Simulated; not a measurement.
# Na on Au(111): change of the work function, part 5 of 5

How does Na on the hcp site change the work function of Au(111) as the layer fills?

Plane-wave DFT, RPBE, built-in PAW.

So far, work function, upper face (eV): step 2 (the clean slab) 5.04; step 4 (adsorbate added, k-mesh 6×6×1, coverage 0.25 ML) 1.62; step 6 (the slab at 0.25 ML, atoms frozen) 1.62; step 7 (the substrate of the 0.25 ML cell alone) 5.10; step 8 (the adsorbate layer of the 0.25 ML cell alone) 2.80.

## 10. Varying the input

This step: plane-wave DFT, RPBE, built-in PAW.

System of this step: Au(111). The cell holds 4 atoms: 4 Au. Its edges and angles: a = 2.885 Å, b = 2.885 Å, c = 25.067 Å, α = 90.0°, β = 90.0°, γ = 60.0°. Vacuum lies along c.

An input spoilt on purpose, to show how the run answers: it repeats the earlier run at 0 ML with efield.amplitude to 5.0, and scf.max_iter set to 100.

The input, input.yaml:

```yaml
crystal:
  lattice:
    - [2.8849956672, 0.0, 0.0]
    - [1.4424978336, 2.4984795376, 0.0]
    - [0.0, 0.0, 25.0667672949]
  atoms:
    - { symbol: Au, position: [0.0, 0.0, 0.3590411118] }
    - { symbol: Au, position: [0.3333333333, 0.3333333333, 0.4530137039] }
    - { symbol: Au, position: [0.6666666667, 0.6666666667, 0.5469862961] }
    - { symbol: Au, position: [0.0, 0.0, 0.6409588882] }
kpoints:
  mp_grid: { grid: [12, 12, 1] }
hamiltonian:
  xc: rpbe
scf:
  occupations: { method: fermi_dirac, width: 0.1 }
  convergence: { dr2_threshold: 1.0e-08 }
  max_iter: 100
efield:
  axis: 3
  dipole_correction: true
  ramp_position: 0.97
  ramp_width: 0.06
  amplitude: 5.0
relax:
  f_tol: 0.02
  max_steps: 60
  constraints: [{ sites: [0, 1] }]
output:
  write_potential: true
  write_density: true
  volumetric_format: npy
```

On the command line:

```console
dft run input.yaml --threads 4 --pin off --max-ram 12288MiB --backend cpu --events-out ev --progress --plain --runs-dir out
```

Numbers of over 12 decimals in the logs are rounded to 6 here.

The program printed:

```text
[...]
Crystal: 4 atoms, lattice volume = 180.684 Å³
Basis set: ecut = 420 eV, 3551 PW (Γ), exchange–correlation on 40×40×360 points (8 copies of the dense FFT grid, shifted against one another)
Bands: 46, of which v1, the nominal top of the filled ones, is band 38 counted from 1 (37 counted from 0)
Symmetry: 6 space group operations
k-points: 19 of 144 (time reversal used)
[...]
SCF iter   1: F=—  HF=-52659.255214 eV  |F-HF|=—  |Δ(HF+E_count)|=         —  Δρ=3.44e-2  dr2=5.74e0  ethr=3.10e-3  p=2.130 e·Å  D=2.13e0 V/Å  ΔV_dip=-53.48 eV  dr2_dipole=5.89e-1  V_vac-E_F(+/−)=36.50/0.24 eV  ⟨swp⟩=20.1  Hψ=7079  notcnv=0  defer=18
[...]
SCF iter  11: F=-52658.384174 eV  HF=-52658.384174 eV  |F-HF|=8.66e-10  |Δ(HF+E_count)|=   2.98e-8  Δρ=2.26e-6  dr2=6.82e-9  ethr=1.32e-11  p=2.041 e·Å  D=2.04e0 V/Å  ΔV_dip=-51.23 eV  dr2_dipole=6.14e-12  V_vac-E_F(+/−)=36.46/-1.23 eV  ⟨swp⟩=16.0  Hψ=9067  notcnv=0
WARN: efield: at this solve's end the planar-averaged density reaches 5.54e-3 e/Å³ inside the ramp window [0.9301, 0.2371] (bound 1e-5 e/Å³); the window's nearer edge stands 3.06 Å from this solve's nearest atom along the axis. Its free energy, forces, stress, dipole, levels and responses can be off, and this figure does not tell by how much. The cell may have no vacuum along `efield.axis`. A short vacuum, a low `basis.ecutwfc` or `basis.ecutrho_ratio` and negative occupations (`scf.occupations.method`) can put density there. See the manual's quickstart, § The vacuum guard
SCF 1 converged in 11 iterations: F = -52658.384174 eV  dr2 = 6.82e-9
[...]
relax step   1: F+E_penalty+E_count = -52658.38417369 eV  Δ(F+E_penalty+E_count) = +0.000e0 eV  max|allowed force component| = 9.972e-1 eV/Å  Δτ_max = 0.0000 Å  (11 SCF iters, accepted)
[...]
SCF iter  10: F=-52658.529317 eV  HF=-52658.529317 eV  |F-HF|=4.10e-9  |Δ(HF+E_count)|=   4.34e-9  Δρ=6.17e-7  dr2=1.70e-9  ethr=1.32e-11  p=2.074 e·Å  D=2.08e0 V/Å  ΔV_dip=-52.06 eV  dr2_dipole=2.14e-11  V_vac-E_F(+/−)=35.61/-1.24 eV  ⟨swp⟩=15.1  Hψ=8364  notcnv=0
[...]
SCF 2 converged in 10 iterations: F = -52658.529317 eV  dr2 = 1.70e-9
relax step   2: F+E_penalty+E_count = -52658.52931719 eV  Δ(F+E_penalty+E_count) = -1.451e-1 eV  max|allowed force component| = 4.845e-1 eV/Å  Δτ_max = 0.1949 Å  (10 SCF iters, accepted)
SCF iter   1: F=—  HF=-52658.656904 eV  |F-HF|=—  |Δ(HF+E_count)|=         —  Δρ=6.45e-3  dr2=1.48e-1  ethr=1.98e-3  p=2.073 e·Å  D=2.08e0 V/Å  ΔV_dip=-52.05 eV  dr2_dipole=3.17e-2  V_vac-E_F(+/−)=35.62/-1.25 eV  ⟨swp⟩=8.3  Hψ=3299  notcnv=0  defer=18
[...]
SCF iter  10: F=-52658.631462 eV  HF=-52658.631462 eV  |F-HF|=4.77e-9  |Δ(HF+E_count)|=   9.31e-9  Δρ=6.56e-7  dr2=1.33e-9  ethr=1.32e-11  p=2.109 e·Å  D=2.11e0 V/Å  ΔV_dip=-52.95 eV  dr2_dipole=9.84e-11  V_vac-E_F(+/−)=34.74/-1.22 eV  ⟨swp⟩=14.7  Hψ=8291  notcnv=0
[...]
SCF 3 converged in 10 iterations: F = -52658.631462 eV  dr2 = 1.33e-9
[...]
relax step   3: F+E_penalty+E_count = -52658.63146168 eV  Δ(F+E_penalty+E_count) = -1.021e-1 eV  max|allowed force component| = 3.509e-1 eV/Å  Δτ_max = 0.1949 Å  (10 SCF iters, accepted)
[... from here on, the SCF cycles and remarks between the steps are left out ...]
relax step   4: F+E_penalty+E_count = -52658.69738577 eV  Δ(F+E_penalty+E_count) = -6.592e-2 eV  max|allowed force component| = 2.469e-1 eV/Å  Δτ_max = 0.2000 Å  (10 SCF iters, accepted)
relax step   5: F+E_penalty+E_count = -52658.74519991 eV  Δ(F+E_penalty+E_count) = -4.781e-2 eV  max|allowed force component| = 1.991e-1 eV/Å  Δτ_max = 0.2000 Å  (9 SCF iters, accepted)
relax step   6: F+E_penalty+E_count = -52658.78311543 eV  Δ(F+E_penalty+E_count) = -3.792e-2 eV  max|allowed force component| = 1.864e-1 eV/Å  Δτ_max = 0.1957 Å  (9 SCF iters, accepted)
relax step   7: F+E_penalty+E_count = -52658.81998586 eV  Δ(F+E_penalty+E_count) = -3.687e-2 eV  max|allowed force component| = 2.122e-1 eV/Å  Δτ_max = 0.1960 Å  (9 SCF iters, accepted)
relax step   8: F+E_penalty+E_count = -52658.86293580 eV  Δ(F+E_penalty+E_count) = -4.295e-2 eV  max|allowed force component| = 2.646e-1 eV/Å  Δτ_max = 0.1974 Å  (9 SCF iters, accepted)
relax step   9: F+E_penalty+E_count = -52658.91802446 eV  Δ(F+E_penalty+E_count) = -5.509e-2 eV  max|allowed force component| = 3.299e-1 eV/Å  Δτ_max = 0.1990 Å  (9 SCF iters, accepted)
relax step  10: F+E_penalty+E_count = -52658.98794231 eV  Δ(F+E_penalty+E_count) = -6.992e-2 eV  max|allowed force component| = 3.909e-1 eV/Å  Δτ_max = 0.1979 Å  (9 SCF iters, accepted)
relax step  11: F+E_penalty+E_count = -52659.07158673 eV  Δ(F+E_penalty+E_count) = -8.364e-2 eV  max|allowed force component| = 4.369e-1 eV/Å  Δτ_max = 0.1998 Å  (9 SCF iters, accepted)
relax step  12: F+E_penalty+E_count = -52659.16269682 eV  Δ(F+E_penalty+E_count) = -9.111e-2 eV  max|allowed force component| = 4.671e-1 eV/Å  Δτ_max = 0.1949 Å  (8 SCF iters, accepted)
relax step  13: F+E_penalty+E_count = -52659.25979559 eV  Δ(F+E_penalty+E_count) = -9.710e-2 eV  max|allowed force component| = 4.866e-1 eV/Å  Δτ_max = 0.1949 Å  (9 SCF iters, accepted)
relax step  14: F+E_penalty+E_count = -52659.36042306 eV  Δ(F+E_penalty+E_count) = -1.006e-1 eV  max|allowed force component| = 4.979e-1 eV/Å  Δτ_max = 0.1949 Å  (9 SCF iters, accepted)
relax step  15: F+E_penalty+E_count = -52659.47191757 eV  Δ(F+E_penalty+E_count) = -1.115e-1 eV  max|allowed force component| = 5.027e-1 eV/Å  Δτ_max = 0.1928 Å  (9 SCF iters, accepted)
relax step  16: F+E_penalty+E_count = -52659.58672576 eV  Δ(F+E_penalty+E_count) = -1.148e-1 eV  max|allowed force component| = 5.032e-1 eV/Å  Δτ_max = 0.1977 Å  (10 SCF iters, accepted)
relax step  17: F+E_penalty+E_count = -52659.69052613 eV  Δ(F+E_penalty+E_count) = -1.038e-1 eV  max|allowed force component| = 5.025e-1 eV/Å  Δτ_max = 0.1937 Å  (10 SCF iters, accepted)
relax step  18: F+E_penalty+E_count = -52659.78954746 eV  Δ(F+E_penalty+E_count) = -9.902e-2 eV  max|allowed force component| = 5.017e-1 eV/Å  Δτ_max = 0.1950 Å  (9 SCF iters, accepted)
relax step  19: F+E_penalty+E_count = -52659.88716969 eV  Δ(F+E_penalty+E_count) = -9.762e-2 eV  max|allowed force component| = 5.011e-1 eV/Å  Δτ_max = 0.1957 Å  (9 SCF iters, accepted)
relax step  20: F+E_penalty+E_count = -52659.98224195 eV  Δ(F+E_penalty+E_count) = -9.507e-2 eV  max|allowed force component| = 5.008e-1 eV/Å  Δτ_max = 0.1919 Å  (9 SCF iters, accepted)
relax step  21: F+E_penalty+E_count = -52660.07771037 eV  Δ(F+E_penalty+E_count) = -9.547e-2 eV  max|allowed force component| = 5.010e-1 eV/Å  Δτ_max = 0.1933 Å  (9 SCF iters, accepted)
relax step  22: F+E_penalty+E_count = -52660.17370250 eV  Δ(F+E_penalty+E_count) = -9.599e-2 eV  max|allowed force component| = 5.013e-1 eV/Å  Δτ_max = 0.1945 Å  (9 SCF iters, accepted)
relax step  23: F+E_penalty+E_count = -52660.26971301 eV  Δ(F+E_penalty+E_count) = -9.601e-2 eV  max|allowed force component| = 5.018e-1 eV/Å  Δτ_max = 0.1945 Å  (9 SCF iters, accepted)
relax step  24: F+E_penalty+E_count = -52660.36578171 eV  Δ(F+E_penalty+E_count) = -9.607e-2 eV  max|allowed force component| = 5.024e-1 eV/Å  Δτ_max = 0.1945 Å  (9 SCF iters, accepted)
relax step  25: F+E_penalty+E_count = -52660.46192545 eV  Δ(F+E_penalty+E_count) = -9.614e-2 eV  max|allowed force component| = 5.030e-1 eV/Å  Δτ_max = 0.1945 Å  (9 SCF iters, accepted)
relax step  26: F+E_penalty+E_count = -52660.55815683 eV  Δ(F+E_penalty+E_count) = -9.623e-2 eV  max|allowed force component| = 5.036e-1 eV/Å  Δτ_max = 0.1945 Å  (9 SCF iters, accepted)
relax step  27: F+E_penalty+E_count = -52660.65446303 eV  Δ(F+E_penalty+E_count) = -9.631e-2 eV  max|allowed force component| = 5.042e-1 eV/Å  Δτ_max = 0.1945 Å  (9 SCF iters, accepted)
relax step  28: F+E_penalty+E_count = -52660.75082627 eV  Δ(F+E_penalty+E_count) = -9.636e-2 eV  max|allowed force component| = 5.046e-1 eV/Å  Δτ_max = 0.1945 Å  (9 SCF iters, accepted)
relax step  29: F+E_penalty+E_count = -52660.84720019 eV  Δ(F+E_penalty+E_count) = -9.637e-2 eV  max|allowed force component| = 5.047e-1 eV/Å  Δτ_max = 0.1945 Å  (10 SCF iters, accepted)
relax step  30: F+E_penalty+E_count = -52660.94345211 eV  Δ(F+E_penalty+E_count) = -9.625e-2 eV  max|allowed force component| = 5.041e-1 eV/Å  Δτ_max = 0.1945 Å  (10 SCF iters, accepted)
relax step  31: F+E_penalty+E_count = -52661.03955575 eV  Δ(F+E_penalty+E_count) = -9.610e-2 eV  max|allowed force component| = 5.014e-1 eV/Å  Δτ_max = 0.1950 Å  (10 SCF iters, accepted)
relax step  32: F+E_penalty+E_count = -52661.13451092 eV  Δ(F+E_penalty+E_count) = -9.496e-2 eV  max|allowed force component| = 4.940e-1 eV/Å  Δτ_max = 0.1950 Å  (10 SCF iters, accepted)
relax step  33: F+E_penalty+E_count = -52661.22654525 eV  Δ(F+E_penalty+E_count) = -9.203e-2 eV  max|allowed force component| = 4.752e-1 eV/Å  Δτ_max = 0.1950 Å  (9 SCF iters, accepted)
relax step  34: F+E_penalty+E_count = -52661.31364268 eV  Δ(F+E_penalty+E_count) = -8.710e-2 eV  max|allowed force component| = 4.282e-1 eV/Å  Δτ_max = 0.2000 Å  (10 SCF iters, accepted)
relax step  35: F+E_penalty+E_count = -52661.38200428 eV  Δ(F+E_penalty+E_count) = -6.836e-2 eV  max|allowed force component| = 3.210e-1 eV/Å  Δτ_max = 0.1950 Å  (11 SCF iters, accepted)
relax step  36: F+E_penalty+E_count = -52661.41298157 eV  Δ(F+E_penalty+E_count) = -3.098e-2 eV  max|allowed force component| = 7.596e-2 eV/Å  Δτ_max = 0.1950 Å  (15 SCF iters, accepted)
relax step  37: F+E_penalty+E_count = -52661.40881281 eV  Δ(F+E_penalty+E_count) = +4.169e-3 eV  max|allowed force component| = 5.077e-2 eV/Å  Δτ_max = 0.0605 Å  (11 SCF iters, rejected (line search))
[...]
SCF iter  12: F=-52661.412050 eV  HF=-52661.412050 eV  |F-HF|=1.46e-9  |Δ(HF+E_count)|=   9.23e-9  Δρ=8.32e-7  dr2=2.08e-9  ethr=1.32e-11  p=3.338 e·Å  D=3.34e0 V/Å  ΔV_dip=-83.79 eV  dr2_dipole=6.22e-10  V_vac-E_F(+/−)=-5.23/-1.27 eV  ⟨swp⟩=10.3  Hψ=7544  notcnv=0
[...]
SCF 38 converged in 12 iterations: F = -52661.412050 eV  dr2 = 2.08e-9
relax step  38: F+E_penalty+E_count = -52661.41204977 eV  Δ(F+E_penalty+E_count) = +9.318e-4 eV  max|allowed force component| = 1.863e-2 eV/Å  Δτ_max = 0.0293 Å  (12 SCF iters, accepted)
[...]
SCF converged after 12 iterations
Free energy (F): -52661.412050 eV
[...]
Internal energy: -52661.357669 eV  (E = F + TS)
E sigma→0 (E₀):  -52661.384860 eV
Entropy (-TS):   -0.054380 eV (-13.595 meV/atom)
Fermi energy:    9.276014 eV
Dipole field:    D = 3.342584 V/Å  (p = 3.337643 e·Å, saw-weighted, corrected)
Work function:   not extracted (applied field tilts the vacuum); planar V_es + V_field profile in the machine report
[...]
Vacuum region:   at the solve's end the planar-averaged density reaches 1.35e0 e/Å³ inside the ramp window [0.9301, 0.2371] (bound 1e-5 e/Å³), and -1.41e-5 e/Å³ on another of its planes
[...]
--- Forces (eV/Å), atoms counted from 1 ---
  atom   1  Au    -0.00000000     0.00000000    -1.04696011
  atom   2  Au     0.00000000    -0.00000000     0.74763111
  atom   3  Au     0.00000000    -0.00000000     0.00000530
  atom   4  Au     0.00000000     0.00000000     0.01863012
  max |Σ_I F_I| component: 2.81e-1 eV/Å
--- Band table (eV; the first three rows and the last of 19) ---
  k-point 0: bands = [... 34 lower, 7.0898, 7.2348, 7.2348, 7.8624, 8.6364, 8.6364, 8.9554, 11.1549, ... 4 higher]
  k-point 1: bands = [... 34 lower, 6.9155, 7.2306, 7.6100, 7.9046, 8.4377, 8.6079, 9.4081, 11.4027, ... 4 higher]
  k-point 2: bands = [... 34 lower, 7.2213, 7.2840, 7.8567, 8.1622, 8.2330, 8.5308, 10.2487, 12.1397, ... 4 higher]
  k-point 18: bands = [... 34 lower, 7.2163, 8.3576, 12.3038, 12.3838, 12.7017, 14.4886, 14.5590, 14.5755, ... 4 higher]
--- Relaxed structure (38 steps of the walk, 37 accepted, 0 SCFs on fresh bases) ---
  F+E_penalty+E_count = -52661.41204977 eV   max|allowed force component| = 1.863e-2 eV/Å
  atoms:
    - { symbol: Au, position: [0.0, 0.0, 0.359041] }
    - { symbol: Au, position: [0.333333, 0.333333, 0.453014] }
    - { symbol: Au, position: [0.666667, 0.666667, 0.555242] }
    - { symbol: Au, position: [4.40932552573194e-16, 0, 0.915217] }
```

It took 2.5 min on 4 threads of Arm Neoverse V1, shared host; peak memory 0.52 GiB; 9.7 min of CPU time.

```tsv
quantity	this run	earlier run	difference
dipole along the normal (e·Å)	3.338	-0.004652	3.3
```

The applied field differs between the two, so the dipoles differ in any case.

In so strong a field the program warns of density in the ramp of the sawtooth; these numbers are not the system's.

## 11. Summary of results

```
work function of the clean face                                                           : 5.04 eV
work function at 0.11 ML                                                                  : 2.82 eV
work function at 0.25 ML                                                                  : 1.62 eV
dipole per adsorbate at 0.11 ML, positive end outwards                                    : 3.88 D
step of the potential from the moved charge at 0.25 ML, upper less lower side, atoms held : -3.55 eV
```

Na lowers the work function of Au(111) at the lowest coverage, by 2.22 eV: the adsorbate layer has its positive end outwards. The slab has 4 layers, at the tabulated experimental lattice constant, one starting site was run, and quantum-size effects of a slab this thin can reach one or two tenths of an eV.

[Logs are printed without paths, hosts, clocks, repeated set-up lines and the standing remarks that a program may print on its own settings, such as how far it seeks lower states.]

[Hosts, paths, dates, database ids (printed as entryN), source tags and the programs' standing remarks are cut or masked in the printed files.]

[Maps of the electrostatic potential energy from the program leave out the sawtooth potential of an applied field or a dipole correction, so their vacuum need not be flat; planar profiles and work functions include it.]
